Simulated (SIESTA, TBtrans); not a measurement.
# methylbenzenedithiolate between adatoms on two Al(111) faces, 3 x 3 cell: electron transport

Which level of theory is enough for the transmission of methylbenzenedithiolate between adatoms on two Al(111) faces, 3 x 3 cell? The current runs along the third cell vector; the first and last atoms are layers of the leads.

Calculated with SIESTA 5.4.2 and TBtrans 5.4.2; PBE, numerical atomic orbitals (DZP), PseudoDojo norm-conserving files converted to PSML; other levels are named step by step, in the first sound run; inputs show where later runs differ.

This is a report of a sequence of runs, with most program output left out.

**1. The starting structure**

The cell holds 89 atoms: 74 Al, 2 S, 7 C and 6 H. Cell: a = 8.570 Å, b = 8.570 Å, c = 29.609 Å, α = 90.0°, β = 90.0°, γ = 60.0°. Regions: left electrode layer, 27 atoms (27 Al); scattering region, 35 atoms (20 Al, 2 S, 7 C and 6 H); right electrode layer, 27 atoms (27 Al). The structure's axis is c.

**2. Bulk run of the lead**

First the electrode alone: a periodic run of one principal layer, saved for the self-energies. Its Fermi level is the reference for all that follows.

Input file ELEC.fdf:

```
SystemLabel ELEC
NumberOfAtoms 27
NumberOfSpecies 4
%block ChemicalSpeciesLabel
  1 13 Al
  2 16 S
  3 6 C
  4 1 H
%endblock ChemicalSpeciesLabel
LatticeConstant 1.0 Ang
%block LatticeVectors
  8.570134 0.000000 0.000000
  4.285067 7.421954 0.000000
  0.000000 0.000000 6.997485
%endblock LatticeVectors
AtomicCoordinatesFormat Ang
%block AtomicCoordinatesAndAtomicSpecies
  0.000000 0.000000 1.166248 1
  1.428356 2.473985 1.166248 1
  2.856711 4.947969 1.166248 1
  2.856711 0.000000 1.166248 1
  4.285067 2.473985 1.166248 1
  5.713423 4.947969 1.166248 1
  5.713423 0.000000 1.166248 1
  7.141778 2.473985 1.166248 1
  8.570134 4.947969 1.166248 1
  1.428356 0.824662 3.498743 1
  2.856711 3.298646 3.498743 1
  4.285067 5.772631 3.498743 1
  4.285067 0.824662 3.498743 1
  5.713423 3.298646 3.498743 1
  7.141778 5.772631 3.498743 1
  7.141778 0.824662 3.498743 1
  8.570134 3.298646 3.498743 1
  9.998490 5.772631 3.498743 1
  2.856711 1.649323 5.831238 1
  4.285067 4.123308 5.831238 1
  5.713423 6.597292 5.831238 1
  5.713423 1.649323 5.831238 1
  7.141778 4.123308 5.831238 1
  8.570134 6.597292 5.831238 1
  8.570134 1.649323 5.831238 1
  9.998490 4.123308 5.831238 1
  11.426846 6.597292 5.831238 1
%endblock AtomicCoordinatesAndAtomicSpecies
XC.Functional GGA
XC.Authors PBE
PAO.BasisSize DZP
PAO.EnergyShift 0.01 Ry
PAO.SplitNorm 0.15
Mesh.Cutoff 250 Ry
ElectronicTemperature 300 K
Spin non-polarized
MaxSCFIterations 200
SCF.MustConverge true
SCF.DM.Tolerance 0.0001
SCF.H.Tolerance 0.001 eV
SCF.Mixer.Method Pulay
SCF.Mixer.Weight 0.05
SCF.Mixer.History 10
WriteMullikenPop 1
%block kgrid.MonkhorstPack
  4 0 0 0.0
  0 4 0 0.0
  0 0 14 0.0
%endblock kgrid.MonkhorstPack
Diag.ParallelOverK true
TS.HS.Save true
TS.DE.Save true
```

Launch:

```
> OMP_NUM_THREADS=1 mpirun -n 4 siesta ELEC.fdf > dzp.lead.out
```

Wall time 70 s (4 MPI ranks of Arm Neoverse V1, shared host); peak memory 1.5 GiB.

This step gave:

| Property | Result |
| --- | --- |
| free energy | -1700.6521 eV |
| Fermi energy | -4.695 eV |
| orbitals | 351 |
| largest coupling past the next principal layer | 1.08e-7 eV |

SIESTA lists orbital radii in bohr. The longest on the lead's atoms, 7.97 bohr, is 4.22 Å, so two such orbitals overlap up to 8.43 Å; the nearest atoms of layers two apart are 9.47 Å apart. The projectors of the pseudopotentials let the Hamiltonian reach a little farther than the overlap.

The open system couples each principal layer to its neighbours alone. The stored Hamiltonian's elements past the next layer are 1.1e-7 eV at most, small enough to leave out.

**3. Self-consistent junction, 0 V, case PBE, DZP**

This step: PBE, numerical atomic orbitals (DZP), PseudoDojo norm-conserving files converted to PSML; periodic run of the junction (SIESTA 5.4.2).

The junction runs as a periodic cell, and its Hamiltonian is saved for the transmission.

Input file DEV.fdf:

```
SystemLabel DEV
NumberOfAtoms 89
NumberOfSpecies 4
%block ChemicalSpeciesLabel
  1 13 Al
  2 16 S
  3 6 C
  4 1 H
%endblock ChemicalSpeciesLabel
LatticeConstant 1.0 Ang
%block LatticeVectors
  8.570134 0.000000 0.000000
  4.285067 7.421954 0.000000
  0.000000 0.000000 29.609439
%endblock LatticeVectors
AtomicCoordinatesFormat Ang
%block AtomicCoordinatesAndAtomicSpecies
  0.000000 0.000000 1.166248 1
  1.428356 2.473985 1.166248 1
  2.856711 4.947969 1.166248 1
  2.856711 0.000000 1.166248 1
  4.285067 2.473985 1.166248 1
  5.713423 4.947969 1.166248 1
  5.713423 0.000000 1.166248 1
  7.141778 2.473985 1.166248 1
  8.570134 4.947969 1.166248 1
  1.428356 0.824662 3.498743 1
  2.856711 3.298646 3.498743 1
  4.285067 5.772631 3.498743 1
  4.285067 0.824662 3.498743 1
  5.713423 3.298646 3.498743 1
  7.141778 5.772631 3.498743 1
  7.141778 0.824662 3.498743 1
  8.570134 3.298646 3.498743 1
  9.998490 5.772631 3.498743 1
  2.856711 1.649323 5.831238 1
  4.285067 4.123308 5.831238 1
  5.713423 6.597292 5.831238 1
  5.713423 1.649323 5.831238 1
  7.141778 4.123308 5.831238 1
  8.570134 6.597292 5.831238 1
  8.570134 1.649323 5.831238 1
  9.998490 4.123308 5.831238 1
  11.426846 6.597292 5.831238 1
  4.285067 2.473985 7.930483 1
  5.996181 2.262219 9.296906 2
  5.987174 2.194139 11.074385 3
  4.142154 1.075043 11.217610 4
  7.843174 3.266290 11.261101 4
  4.957372 1.549653 11.757735 3
  7.033769 2.773576 11.797599 3
  4.968275 1.497414 13.153937 3
  7.059219 2.729292 13.204280 3
  8.925336 3.820197 13.231893 4
  4.157550 0.981591 13.663963 4
  6.008658 2.087224 13.884813 3
  8.212109 3.368816 13.930121 3
  8.758118 2.621657 14.514900 4
  7.854641 4.166134 14.589559 4
  5.951103 1.973372 15.667275 2
  4.285067 2.473985 17.013966 1
  1.428356 0.824662 19.113211 1
  2.856711 3.298646 19.113211 1
  4.285067 5.772631 19.113211 1
  4.285067 0.824662 19.113211 1
  5.713423 3.298646 19.113211 1
  7.141778 5.772631 19.113211 1
  7.141778 0.824662 19.113211 1
  8.570134 3.298646 19.113211 1
  9.998490 5.772631 19.113211 1
  2.856711 1.649323 21.445707 1
  4.285067 4.123308 21.445707 1
  5.713423 6.597292 21.445707 1
  5.713423 1.649323 21.445707 1
  7.141778 4.123308 21.445707 1
  8.570134 6.597292 21.445707 1
  8.570134 1.649323 21.445707 1
  9.998490 4.123308 21.445707 1
  11.426846 6.597292 21.445707 1
  0.000000 0.000000 23.778202 1
  1.428356 2.473985 23.778202 1
  2.856711 4.947969 23.778202 1
  2.856711 0.000000 23.778202 1
  4.285067 2.473985 23.778202 1
  5.713423 4.947969 23.778202 1
  5.713423 0.000000 23.778202 1
  7.141778 2.473985 23.778202 1
  8.570134 4.947969 23.778202 1
  1.428356 0.824662 26.110697 1
  2.856711 3.298646 26.110697 1
  4.285067 5.772631 26.110697 1
  4.285067 0.824662 26.110697 1
  5.713423 3.298646 26.110697 1
  7.141778 5.772631 26.110697 1
  7.141778 0.824662 26.110697 1
  8.570134 3.298646 26.110697 1
  9.998490 5.772631 26.110697 1
  2.856711 1.649323 28.443192 1
  4.285067 4.123308 28.443192 1
  5.713423 6.597292 28.443192 1
  5.713423 1.649323 28.443192 1
  7.141778 4.123308 28.443192 1
  8.570134 6.597292 28.443192 1
  8.570134 1.649323 28.443192 1
  9.998490 4.123308 28.443192 1
  11.426846 6.597292 28.443192 1
%endblock AtomicCoordinatesAndAtomicSpecies
XC.Functional GGA
XC.Authors PBE
PAO.BasisSize DZP
PAO.EnergyShift 0.01 Ry
PAO.SplitNorm 0.15
Mesh.Cutoff 250 Ry
ElectronicTemperature 300 K
Spin non-polarized
MaxSCFIterations 200
SCF.MustConverge true
SCF.DM.Tolerance 0.0001
SCF.H.Tolerance 0.001 eV
SCF.Mixer.Method Pulay
SCF.Mixer.Weight 0.05
SCF.Mixer.History 10
WriteMullikenPop 1
%block kgrid.MonkhorstPack
  4 0 0 0.0
  0 4 0 0.0
  0 0 2 0.0
%endblock kgrid.MonkhorstPack
%block TS.Elecs
  Left
  Right
%endblock TS.Elecs
%block TS.Elec.Left
  HS ELEC.TSHS
  chemical-potential Left
  semi-inf-direction -A3
  electrode-position 1
  bulk false
  Eta 0.0001 eV
  Out-of-core true
  tbt.Out-of-core false
%endblock TS.Elec.Left
%block TS.Elec.Right
  HS ELEC.TSHS
  chemical-potential Right
  semi-inf-direction +A3
  electrode-position end -1
  bulk false
  Eta 0.0001 eV
  Out-of-core true
  tbt.Out-of-core false
%endblock TS.Elec.Right
%block TS.ChemPots
  Left
  Right
%endblock TS.ChemPots
%block TS.ChemPot.Left
  mu V/2
  contour.eq
    begin
      C-Left
      T-Left
    end
%endblock TS.ChemPot.Left
%block TS.Contour.C-Left
  part circle
  from -40.0 eV + V/2 to -10 kT + V/2
  points 25
  method g-legendre
%endblock TS.Contour.C-Left
%block TS.Contour.T-Left
  part tail
  from prev to inf
  points 10
  method g-fermi
%endblock TS.Contour.T-Left
%block TS.ChemPot.Right
  mu -V/2
  contour.eq
    begin
      C-Right
      T-Right
    end
%endblock TS.ChemPot.Right
%block TS.Contour.C-Right
  part circle
  from -40.0 eV - V/2 to -10 kT - V/2
  points 25
  method g-legendre
%endblock TS.Contour.C-Right
%block TS.Contour.T-Right
  part tail
  from prev to inf
  points 10
  method g-fermi
%endblock TS.Contour.T-Right
TS.Elecs.Neglect.Principal true
TS.Contours.Eq.Pole 2.5 eV
%block TS.Contours.nEq
  neq
%endblock TS.Contours.nEq
%block TS.Contour.nEq.neq
  part line
  from -|V|/2 - 5 kT to |V|/2 + 5 kT
  delta 0.02 eV
  method mid-rule
%endblock TS.Contour.nEq.neq
SaveElectrostaticPotential true
DM.UseSaveDM true
SolutionMethod diagon
TS.HS.Save true
```

Launch:

```
> OMP_NUM_THREADS=1 mpirun -n 4 siesta DEV.fdf > dzp.scf0.out
```

Elapsed: 19 min, on 4 MPI ranks; peak memory 2.4 GiB.

This step gave:

- free energy: -6493.3206 eV
- Fermi energy: -4.458 eV
- orbitals: 1109

This run is periodic; the leads' self-energies come in only at the next step. The largest force on an atom between the electrode layers is 1.2 eV/Å, so this geometry lies well off its minimum at this level.

**4. T(E) at 0 V, case PBE, DZP**

This step: PBE, numerical atomic orbitals (DZP), PseudoDojo norm-conserving files converted to PSML; Hamiltonian of the periodic cell between leads' self-energies (TBtrans 5.4.2).

T(E) comes from the Green function of the saved Hamiltonian with both leads attached, energy by energy.

Input file TBT.fdf:

```
TS.Voltage 0 eV
TBT.HS DEV.TSHS
%block TBT.k
  4 0 0 0.0
  0 4 0 0.0
  0 0 1 0.0
%endblock TBT.k
%block TBT.Contour.line
  from -1.02 eV to 1.02 eV
  delta 0.04 eV
  method mid-rule
%endblock TBT.Contour.line
TBT.T.Bulk true
TBT.DOS.Gf true
TBT.T.Eig 3
TBT.Elecs.Eta 0.0001 eV
%include DEV.fdf
```

Launch:

```
> OMP_NUM_THREADS=1 mpirun -n 4 tbtrans TBT.fdf > dzp.tbt0.out
```

The job ended after 10 min (4 MPI ranks; peak memory 0.61 GiB).

Numbers from this step:

```
transmission at the Fermi level : 0.03486
open channels of the lead       : 12.06
conductance                     : 0.03941 G₀
```

One spin. Transmission against energy, zero at the Fermi level:

```csv
energy (eV),transmission
-1.000,0.197
-0.920,0.162
-0.880,0.150
-0.800,0.130
-0.720,0.113
-0.640,0.0973
-0.600,0.0876
-0.520,0.0735
-0.440,0.0825
-0.360,0.0480
-0.320,0.0456
-0.240,0.0446
-0.160,0.0448
-0.120,0.0473
-0.080,0.0606
-0.040,0.0459
0.000,0.0349
0.040,0.0348
0.120,0.0358
0.160,0.0371
0.240,0.0379
0.320,0.0412
0.360,0.0400
0.440,0.0312
0.520,0.0295
0.600,0.0318
0.640,0.0326
0.720,0.0340
0.800,0.0350
0.880,0.0345
0.920,0.0346
1.000,0.0354
```

At the mean Fermi level; k in fractions of b1, b2. Transmission by k:

```csv
k1,k2,weight,t
-0.25,-9.81e-18,0.125,0.03683
0,0,0.0625,0.05926
0.5,1.96e-17,0.0625,0.01184
-0.25,0.25,0.125,0.05434
0,0.25,0.125,0.03313
0.25,0.25,0.125,0.02935
0.5,0.25,0.125,0.04287
-0.25,0.5,0.125,0.04436
0,0.5,0.0625,0.001726
0.5,0.5,0.0625,0.003219
```

One spin. The open channels of the lead by energy, zero at the Fermi level:

energy (eV), open channels of the lead and a bar from the least value:
```
   -1.000       11.3 ###
   -0.960       11.3 ###
   -0.880       12.1 ########
   -0.840       12.1 ########
   -0.800       12.1 ########
   -0.720       11.3 ###
   -0.680       11.3 ###
   -0.640       11.3 ###
   -0.560       11.7 #####
   -0.520       10.9 
   -0.440       10.9 
   -0.400       10.9 
   -0.360       10.9 
   -0.280       10.9 
   -0.240       11.7 #####
   -0.200       12.4 ###########
   -0.120       11.7 #####
   -0.080       11.7 #####
   -0.040       12.1 ########
    0.000       12.1 ########
    0.040       12.1 ########
    0.080       12.1 ########
    0.120       11.3 ###
    0.200       11.7 #####
    0.240       12.4 ###########
    0.280       12.4 ###########
    0.360       12.1 ########
    0.400       12.1 ########
    0.440       12.1 ########
    0.520       12.4 ###########
    0.560       12.4 ###########
    0.640       12.4 ###########
    0.680       12.4 ###########
    0.720       12.4 ###########
    0.800       13.9 ######################
    0.840       13.9 ######################
    0.880       14.7 ###########################
    0.960       14.7 ###########################
    1.000       15.1 ##############################
```

Table of eigenchannel transmission by energy, zero at the Fermi level:

```csv
energy (eV),channel 1,channel 2,channel 3
-1.000,0.196,4.8e-4,3.3e-4
-0.920,0.162,4.8e-4,3.0e-4
-0.800,0.130,4.9e-4,2.5e-4
-0.720,0.113,5.0e-4,2.0e-4
-0.600,0.0869,5.1e-4,1.5e-4
-0.520,0.0728,4.9e-4,1.3e-4
-0.440,0.0819,5.1e-4,1.3e-4
-0.320,0.0451,4.4e-4,6.9e-5
-0.240,0.0441,4.5e-4,5.9e-5
-0.160,0.0443,4.7e-4,5.4e-5
-0.040,0.0454,4.7e-4,5.3e-5
0.000,0.0344,4.2e-4,5.0e-5
0.040,0.0342,4.9e-4,4.6e-5
0.160,0.0365,5.1e-4,5.4e-5
0.240,0.0372,5.8e-4,7.0e-5
0.320,0.0404,6.5e-4,8.6e-5
0.440,0.0305,6.1e-4,8.7e-5
0.520,0.0288,6.6e-4,9.4e-5
0.600,0.0309,7.5e-4,1.2e-4
0.720,0.0330,8.1e-4,1.6e-4
0.800,0.0340,8.4e-4,1.9e-4
0.920,0.0335,8.8e-4,2.3e-4
1.000,0.0342,9.4e-4,2.6e-4
```

The conductance is 0.0394 G0. That is a thermal mean; T at the Fermi level itself gives 0.0349 G0, and T(E) is not smooth near it. The largest eigenchannels at the Fermi level pass 0.034 and 4.2e-4 (means over the transverse mesh). By hand: With G0 = 2e²/h = 77.48 µS, G = 0.0394 × 77.48 µS = 3.05 µS, a resistance of 327 kΩ a cell.

**5. The junction at zero bias, case basis SZP**

This step: PBE, numerical atomic orbitals (SZP), PseudoDojo norm-conserving files converted to PSML; periodic run of the junction (SIESTA 5.4.2).

Changed here: basis SZP. A smaller basis is cheaper as a rule and a larger one more complete; the conductance shows what that is worth. The electrode was run again at this level first.

Edit DEV.fdf of step 3 so:

```diff
@@ -109,3 +109,3 @@
 XC.Authors PBE
-PAO.BasisSize DZP
+PAO.BasisSize SZP
 PAO.EnergyShift 0.01 Ry
```

Launch:

```
> OMP_NUM_THREADS=1 mpirun -n 4 siesta DEV.fdf > szp.scf0.out
```

Wall time 7.3 min (4 MPI ranks); peak memory 2 GiB.

This step gave:

```yaml
free_energy: -6463.7344 eV
fermi_energy: -4.587 eV
orbitals: 771
```

The largest force on an atom between the electrode layers is 2.3 eV/Å, so this geometry lies well off its minimum at this level.

**6. T(E) at 0 V, case basis SZP**

This step: PBE, numerical atomic orbitals (SZP), PseudoDojo norm-conserving files converted to PSML; Hamiltonian of the periodic cell between leads' self-energies (TBtrans 5.4.2).

TBT.fdf is that of step 4.

Launch:

```
> OMP_NUM_THREADS=1 mpirun -n 4 tbtrans TBT.fdf > szp.tbt0.out
```

The job ended after 3.6 min (4 MPI ranks; peak memory 0.4 GiB).

This step gave:

```yaml
transmission_at_the_fermi_level: 0.03573
conductance: 0.03905 G₀
```

One spin. Transmission against energy, zero at the Fermi level:

energy (eV), transmission and a bar from the least value:
```
   -1.000      0.132 ##############################
   -0.920      0.115 #########################
   -0.880      0.109 #######################
   -0.800      0.100 ####################
   -0.720      0.091 #################
   -0.640      0.080 ##############
   -0.600      0.072 ###########
   -0.520      0.062 ########
   -0.440      0.068 ##########
   -0.360      0.044 ###
   -0.320      0.042 ##
   -0.240      0.042 ##
   -0.160      0.044 ##
   -0.120      0.050 ####
   -0.080      0.060 ########
   -0.040      0.041 ##
    0.000      0.036 
    0.040      0.036 
    0.120      0.039 #
    0.160      0.041 ##
    0.240      0.043 ##
    0.320      0.048 ####
    0.360      0.044 ###
    0.440      0.036 
    0.520      0.037 
    0.600      0.041 ##
    0.640      0.043 ##
    0.720      0.046 ###
    0.800      0.048 ####
    0.880      0.049 ####
    0.920      0.051 #####
    1.000      0.054 ######
```

The conductance is 0.0390 G0, 0.92 % under that of the case PBE, DZP. At the Fermi level one eigenchannel carries it, with T = 0.035 (means over the transverse mesh).

**7. Levels compared**

This step: transmission of one junction over levels of basis, functional and code, with cost (SIESTA post-processed).

The levels are set side by side. They share one geometry, unless a row names other leads, so they differ by the settings that each row names.

Times from shared hosts. Ladder, by row:

```csv
level,program,"T at E_F, sum over listed spins",conductance (G0),r.m.s. of T(E) from the first row,"core-minutes, all zero-bias steps"
"PBE, DZP",TBtrans,0.03486,0.03941,0,122.1
basis SZP,TBtrans,0.03573,0.03905,0.01916,45.68
```

1e-10 stands for smaller values and for energies where a level's lead has no channel. Transmission against energy, zero at the Fermi level:

```csv
energy (eV),"PBE, DZP",basis SZP
-1.000,0.197,0.132
-0.960,0.178,0.122
-0.880,0.150,0.109
-0.840,0.140,0.104
-0.800,0.130,0.100
-0.720,0.113,0.0909
-0.680,0.106,0.0859
-0.640,0.0973,0.0803
-0.560,0.0796,0.0664
-0.520,0.0735,0.0624
-0.440,0.0825,0.0678
-0.400,0.0634,0.0656
-0.360,0.0480,0.0443
-0.280,0.0446,0.0416
-0.240,0.0446,0.0418
-0.200,0.0447,0.0428
-0.120,0.0473,0.0496
-0.080,0.0606,0.0600
-0.040,0.0459,0.0408
0.000,0.0349,0.0357
0.040,0.0348,0.0359
0.080,0.0348,0.0368
0.120,0.0358,0.0388
0.200,0.0379,0.0422
0.240,0.0379,0.0429
0.280,0.0380,0.0441
0.320,0.0412,0.0480
0.360,0.0400,0.0442
0.400,0.0342,0.0392
0.440,0.0312,0.0362
0.520,0.0295,0.0365
0.560,0.0309,0.0389
0.640,0.0326,0.0426
0.680,0.0333,0.0443
0.720,0.0340,0.0458
0.800,0.0350,0.0485
0.840,0.0351,0.0491
0.880,0.0345,0.0493
0.960,0.0349,0.0521
1.000,0.0354,0.0539
```

**8. Results**

| Item | Value |
| --- | --- |
| conductance, PBE, DZP | 0.0394 G₀ |
| conductance, basis SZP | 0.0390 G₀ |

In words: The conductance is 0.0394 G0 by PBE, DZP and spans 0.0390 (basis SZP) to 0.0394 G0 (PBE, DZP) over the 2 levels of the ladder counted here; side tests aren't counted. So the choice hardly matters here. Among rungs that give a conductance the cost spans 46 to 122 core-minutes on shared hosts, where costs within about 30 % count as alike and the number of cycles enters too; among the ladder's rungs the cheapest within 10 % of the conductance by PBE, DZP is basis SZP, a match at the Fermi level that need not hold over the whole curve. The geometry stands as built, unrelaxed; at zero bias the first case bears forces up to 1.2 eV/Å on atoms away from the electrode layers. Semilocal functionals misplace molecular levels, as a rule towards the Fermi level. The lower face lies in the electrode layer itself, so the junction's own Hamiltonian is kept there and the leads enter by their self-energies alone. In the case PBE, DZP T(E) doesn't run one way near the Fermi level; it lies from 0.035 to 0.061 within 0.08 eV. The transverse mesh and the energy step were not refined, so the conductance is not shown to be converged. Of the session's 7 records, 1 is not shown: repeated electrode runs and relaxations, cycles of the same form as earlier ones, some side tests of settings, or summaries that rest on unsound runs.

[Logs are printed without paths, hosts, clocks, repeated set-up lines and the standing remarks that a program may print on its own settings, such as how far it seeks lower states.]

[Hosts, paths, dates, database ids (printed as entryN), source tags and the programs' standing remarks are cut or masked in the printed files.]
